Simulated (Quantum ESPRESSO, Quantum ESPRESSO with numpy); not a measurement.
# LuInN2 (invented, started as alpha-NaFeO2): band edges, effective masses and transport, part 2 of 2

Aim: where do the bands of LuInN2 (invented, started as alpha-NaFeO2) have their extrema, how heavy are electrons and holes, and what Seebeck coefficient follows?

Quantum ESPRESSO 7.5; DFT PBE, scalar-relativistic, plane waves, SSSP efficiency pseudopotentials.

So far. Step 6 (Bands along a path): The path shows an indirect gap of 1.20 eV (valence top at T, conduction bottom at Γ). The least direct gap is 1.38 eV. Step 9 (Curvature at the band edges): The refined gap is 1.201 eV, 9 meV under the value on the ground-state mesh, which misses an extremum. Spin–orbit coupling is left out, and with these heavy atoms it can move the edges and change the masses.

## 10. Boltzmann transport at constant relaxation time

Boltzmann transport with one relaxation time: doping only moves the chemical potential, and τ drops out of the Seebeck and Hall coefficients.

This step: DFT PBE, scalar-relativistic, plane waves, SSSP efficiency pseudopotentials (Quantum ESPRESSO with numpy post-processing).

Numbers from this step:

* hole density-of-states mass at 300 K: 3.18 m_e, all valleys
* electron density-of-states mass at 300 K: 0.148 m_e, all valleys; rough where light
* gap used: 1.201 eV

Rigid bands, constant relaxation time; rows that the mesh does not resolve are left out; y agrees with x. Transport, by row:

```
T (K)  doping (cm^-3, + holes)  mu - E_VBM (eV)  S x (uV/K)  S z (uV/K)  sigma/tau x (1/(Ω m s))  sigma/tau z (1/(Ω m s))  kappa_e/tau x (W/(m K s))  kappa_e/tau z (W/(m K s))  S² sigma/tau x (W/(m K² s))  S² sigma/tau z (W/(m K² s))  R_H, B along z (cm³/C)  Lorenz number (1e-8 V²/K²)  conductivity mass (m_e)  minority/majority carriers  mean S with tau ~ 1/DOS (uV/K)
  300                 -1.00e21            2.342         -25         -23                  4.86e19                  6.26e19                    3.82e14                    4.73e14                      3.03e10                      3.32e10                -0.00599                        2.58                    0.529                    6.60e-41                            33.6
  300                 -3.00e20            1.948       -12.7       -13.1                  2.59e19                  3.02e19                    1.79e14                    2.22e14                       4.17e9                       5.17e9                 -0.0204                        2.35                    0.309                    9.00e-34                             0.3
  300                 -1.00e20            1.628       -20.5       -24.8                  1.19e19                  1.38e19                    8.45e13                    9.89e13                       5.00e9                       8.45e9                 -0.0621                        2.38                    0.225                    6.50e-28                            -4.6
  300                  1.00e17           0.1877       852.2       833.8                  3.94e15                  5.15e15                    2.07e10                    2.12e10                       2.86e9                       3.58e9                    68.3                         1.6                    0.648                    1.40e-16                           820.3
  300                  1.00e18           0.1281       653.8       635.4                  3.94e16                  5.15e16                    2.07e11                    2.12e11                      1.69e10                      2.08e10                    6.83                         1.6                    0.648                    1.40e-18                           621.9
  300                  3.00e18           0.0996       559.2       540.7                  1.18e17                  1.55e17                    6.21e11                    6.35e11                      3.70e10                      4.52e10                    2.27                         1.6                    0.648                    1.50e-19                           527.3
  300                  1.00e19           0.0681       455.7       436.9                  3.94e17                  5.15e17                    2.08e12                    2.12e12                      8.19e10                      9.83e10                   0.682                         1.6                    0.648                    1.30e-20                           423.9
  300                  3.00e19           0.0385       361.6       342.2                  1.19e18                  1.54e18                    6.27e12                    6.43e12                      1.55e11                      1.81e11                   0.227                        1.62                    0.648                    1.40e-21                           330.1
  300                  1.00e20           0.0033       259.8       238.6                  3.98e18                  5.11e18                    2.14e13                    2.20e13                      2.69e11                      2.91e11                  0.0678                        1.65                    0.646                    1.10e-22                             229
  300                  3.00e20          -0.0371       170.2       146.1                  1.23e19                  1.49e19                    6.85e13                    6.98e13                      3.55e11                      3.17e11                  0.0225                        1.75                    0.644                    7.70e-24                           140.5
  300                  1.00e21          -0.1119        81.9        57.2                  4.31e19                  4.16e19                    2.67e14                    2.37e14                      2.89e11                      1.36e11                 0.00674                        2.01                    0.661                    1.30e-25                            53.9
  600                 -3.00e20            1.941       -25.4       -27.6                  2.51e19                  3.00e19                    3.61e14                    4.34e14                      1.62e10                      2.28e10                  -0.021                         2.4                    0.316                    6.70e-17                             3.1
  600                 -1.00e20             1.62       -48.7       -48.5                  1.16e19                  1.36e19                    1.61e14                    1.89e14                      2.76e10                      3.19e10                 -0.0628                        2.32                     0.23                    9.90e-14                           -13.5
  600                 -3.00e19            1.401       -94.6         -93                  4.19e18                  4.98e18                    5.40e13                    6.41e13                      3.75e10                      4.30e10                   -0.21                        2.15                     0.19                    2.30e-11                           -53.1
  600                 -3.00e18            1.194      -251.1      -249.3                  4.70e17                  5.69e17                    5.31e12                    6.36e12                      2.96e10                      3.54e10                   -2.09                        1.87                    0.168                     1.30e-8                          -200.6
  600                 -1.00e18            1.129      -341.7      -339.8                  1.58e17                  1.92e17                    1.76e12                    2.10e12                      1.85e10                      2.22e10                   -6.28                        1.84                    0.166                     1.30e-7                          -289.9
  600                 -1.00e17            1.006      -538.2      -536.3                  1.59e16                  1.93e16                    1.75e11                    2.10e11                       4.61e9                       5.56e9                   -62.7                        1.82                    0.165                     1.40e-5                          -485.6
  600                  1.00e17           0.4287       926.3       893.9                  4.08e15                  4.33e15                    4.26e10                    3.48e10                       3.50e9                       3.46e9                    66.9                         1.6                    0.676                     1.40e-5                           871.4
  600                  1.00e18           0.3096         728       695.6                  4.08e16                  4.33e16                    4.18e11                    3.39e11                      2.16e10                      2.09e10                     6.7                        1.57                    0.677                     1.40e-7                           684.4
  600                  3.00e18           0.2527       633.4       600.9                  1.22e17                  1.30e17                    1.25e12                    1.02e12                      4.91e10                      4.69e10                    2.23                        1.57                    0.677                     1.60e-8                           589.9
  600                  1.00e19           0.1902       529.7       497.2                  4.08e17                  4.32e17                    4.19e12                    3.39e12                      1.15e11                      1.07e11                   0.669                        1.57                    0.677                     1.40e-9                           486.2
  600                  3.00e19           0.1324       435.2       402.6                  1.23e18                  1.29e18                    1.26e13                    1.02e13                      2.32e11                      2.09e11                   0.223                        1.58                    0.677                    1.50e-10                           391.6
  600                  1.00e20           0.0669         332       299.1                  4.10e18                  4.25e18                    4.25e13                    3.43e13                      4.51e11                      3.81e11                  0.0668                         1.6                    0.679                    1.30e-11                           288.2
  600                  3.00e20          8.00e-4       239.1       205.7                  1.23e19                  1.23e19                    1.32e14                    1.06e14                      7.05e11                      5.20e11                  0.0222                        1.67                    0.686                    1.20e-12                           194.5
  600                  1.00e21          -0.0939       143.5       110.2                  4.09e19                  3.52e19                    4.84e14                    3.73e14                      8.42e11                      4.28e11                 0.00657                        1.91                    0.722                    5.80e-14                            94.4
  900                 -3.00e20            1.926       -40.8       -43.6                  2.46e19                  2.94e19                    5.40e14                    6.49e14                      4.09e10                      5.60e10                 -0.0213                        2.45                    0.323                    4.10e-11                             5.2
  900                 -1.00e20            1.606       -72.3       -72.4                  1.13e19                  1.32e19                    2.23e14                    2.65e14                      5.89e10                      6.92e10                 -0.0635                        2.21                    0.237                     7.50e-9                           -24.5
  900                 -3.00e19            1.378        -133      -131.4                  4.01e18                  4.75e18                    7.29e13                    8.66e13                      7.09e10                      8.21e10                  -0.211                        2.02                    0.199                     4.70e-7                           -80.4
  900                 -1.00e19            1.243      -209.1      -207.2                  1.43e18                  1.71e18                    2.45e13                    2.91e13                      6.25e10                      7.33e10                  -0.633                         1.9                    0.185                     8.20e-6                          -153.4
  900                 -3.00e18             1.13      -305.1      -303.1                  4.41e17                  5.29e17                    7.35e12                    8.73e12                      4.10e10                      4.86e10                   -2.11                        1.85                     0.18                     1.20e-4                          -248.1
  900                 -1.00e18            1.039      -396.9      -394.9                  1.48e17                  1.78e17                    2.56e12                    3.01e12                      2.34e10                      2.78e10                   -6.32                         1.9                    0.178                      0.0011                          -339.9
  900                 -1.00e17           0.8652      -542.7      -551.9                  1.69e16                  2.01e16                    1.41e12                    1.31e12                       4.96e9                       6.14e9                   -54.1                         8.5                        -                       0.096                          -527.9
  900                  1.00e17           0.6832       500.7         373                  5.94e15                  5.83e15                    3.32e12                    3.49e12                       1.49e9                       8.12e8                   -10.4                        63.5                        -                       0.096                            -682
  900                  1.00e18           0.5124       770.7       733.5                  3.96e16                  3.58e16                    1.12e12                    1.05e12                      2.35e10                      1.93e10                    6.37                        3.18                    0.736                      0.0012                           257.8
  900                  3.00e18           0.4272         683       647.9                  1.18e17                  1.07e17                    2.06e12                    1.66e12                      5.52e10                      4.48e10                    2.17                        1.88                    0.739                     1.30e-4                           560.1
  900                  1.00e19           0.3336       580.1       545.3                  3.94e17                  3.55e17                    6.39e12                    4.97e12                      1.33e11                      1.05e11                   0.654                        1.73                     0.74                     1.20e-5                           516.1
  900                  3.00e19           0.2476       485.7       450.9                  1.18e18                  1.06e18                    1.91e13                    1.48e13                      2.79e11                      2.16e11                   0.218                        1.72                    0.741                     1.30e-6                           426.8
  900                  1.00e20           0.1517       382.6       347.9                  3.93e18                  3.50e18                    6.39e13                    4.95e13                      5.75e11                      4.23e11                  0.0653                        1.73                    0.744                     1.10e-7                           323.8
  900                  3.00e20           0.0592       289.7       255.5                  1.18e19                  1.02e19                    1.94e14                    1.51e14                      9.86e11                      6.62e11                  0.0217                        1.78                    0.754                     1.10e-8                           229.7
  900                  1.00e21          -0.0589       193.3       161.8                  3.83e19                  3.01e19                    6.72e14                    5.18e14                      1.43e12                      7.89e11                  0.0064                        1.94                    0.792                    7.40e-10                           128.7
```

Mean of the diagonal. Seebeck coefficient against p-type doping:

```
p-type doping (cm^-3)  300 K (μV/K)  600 K (μV/K)  900 K (μV/K)
               1.0e17           846           916           458
               1.0e18           648           717           758
               3.0e18           553           623           671
               1.0e19           449           519           568
               3.0e19           355           424           474
               1.0e20           253           321           371
               3.0e20           162           228           278
               1.0e21          73.7           132           183
```

Table of density of states by energy, zero at the valence-band maximum; read off at these points:

```
energy (eV)  density of states (states/eV/cell)
      -1.50                                1.39
      -1.40                                2.16
      -1.30                                3.74
      -1.20                                4.77
      -1.18                                4.86
      -1.10                                4.46
      -1.00                                3.68
      -0.90                                2.94
      -0.80                                3.15
      -0.76                                3.31
      -0.70                                3.25
      -0.60                                3.14
      -0.50                                2.80
      -0.40                                2.39
      -0.30                                1.35
      -0.20                               0.783
      -0.10                               0.563
       0.00                               0.017
       0.10                                   0
       0.20                                   0
       0.30                                   0
       0.40                                   0
       0.50                                   0
       0.60                                   0
       0.70                                   0
       0.80                                   0
       0.90                                   0
       1.00                                   0
       1.10                                   0
       1.20                             0.00100
       1.30                               0.006
       1.40                              0.0130
       1.50                               0.023
       1.60                               0.022
       1.70                              0.0350
       1.80                               0.023
       1.90                              0.0350
       2.00                               0.046
       2.10                               0.063
       2.20                               0.092
       2.30                               0.190
       2.40                               0.349
       2.50                               0.523
       2.60                               0.791
       2.70                                1.09
```

The hot, lightly doped rows show conduction by both carriers. Its onset is set by the gap, which a semilocal level does not get right.

Settings: bands on 12×12×12 points, 1083 star functions (5 a point), sums on 81×81×81; no shift of the gap.

The thermal density-of-states mass of electrons, 0.15 mₑ, agrees with 0.14 mₑ from the curvature and the valley count.

## 11. Outcome

| Quantity | Value |
| --- | --- |
| gap | 1.201 eV, indirect |
| valence-band maximum | T |
| conduction-band minimum | Γ |
| electron masses (mₑ) | 0.122, 0.145, 0.145 |
| hole masses along [100], from the top branch down (mₑ) | 0.667, 0.189 |
| hole masses along [001], from the top branch down (mₑ) | 1.71, 1.71 |
| Seebeck coefficient at 300 K, p-type 1e19 cm⁻³ (x, y, z) | 456, 456, 437 µV/K |

LuInN2 (invented, started as alpha-NaFeO2) has an indirect gap of 1.20 eV at this level, from T to Γ, with conductivity masses of 0.14 mₑ (from the curvature) for electrons and 0.65 mₑ (thermal average) for holes. The valence top is 2-fold degenerate, so holes have several branches whose masses depend on direction. At 1e20 cm⁻³ and 300 K the power factor over τ is larger for holes, by a factor of 45; equal relaxation times are assumed, which favours heavy bands. Between 1e17 and 1e18 cm⁻³ the Seebeck coefficient of holes falls by 198 µV/K, the (k/e) ln 10 = 198 µV/K a decade of a non-degenerate gas. Semilocal functionals usually give gaps that are too small, and light masses that are too light along with them. Spin–orbit coupling is left out, which can shift and split bands of the heavier elements. The structure was built on a prototype and is not known to exist; its stability against other structures was not tested.

Measured cost of this study's runs, whether or not they are used above (Quantum ESPRESSO's pw.x, PBE, LuInN2, 4 atoms, cutoff 60 Ry), all on 4 MPI ranks of Intel Xeon 6975P-C (Granite Rapids), shared host:

| run | k-mesh | dense mesh | runs | wall time |
| --- | --- | --- | --- | --- |
| SCF | 6×6×6 | – | 1 | 24 s |
| cell relaxation | 9×9×9 | – | 1 | 13 min |
| SCF | 9×9×9 | – | 1 | 68 s |
| states at fixed density | 12×12×12 | 12×12×12 | 1 | 87 s |
| bands at fixed density | – | – | 4 | 9.6 to 64 s each |

Each time is that of one step. Some steps read the files of earlier runs, which need not all be listed here.

[Launcher and loader lines and one remark on files are left out of these logs.]

[Logs are printed without paths, hosts, clocks, repeated set-up lines and the standing remarks that a program may print on its own settings, such as how far it seeks lower states.]

[Hosts, paths, dates, database ids (printed as entryN), source tags and the programs' standing remarks are cut or masked in the printed files.]
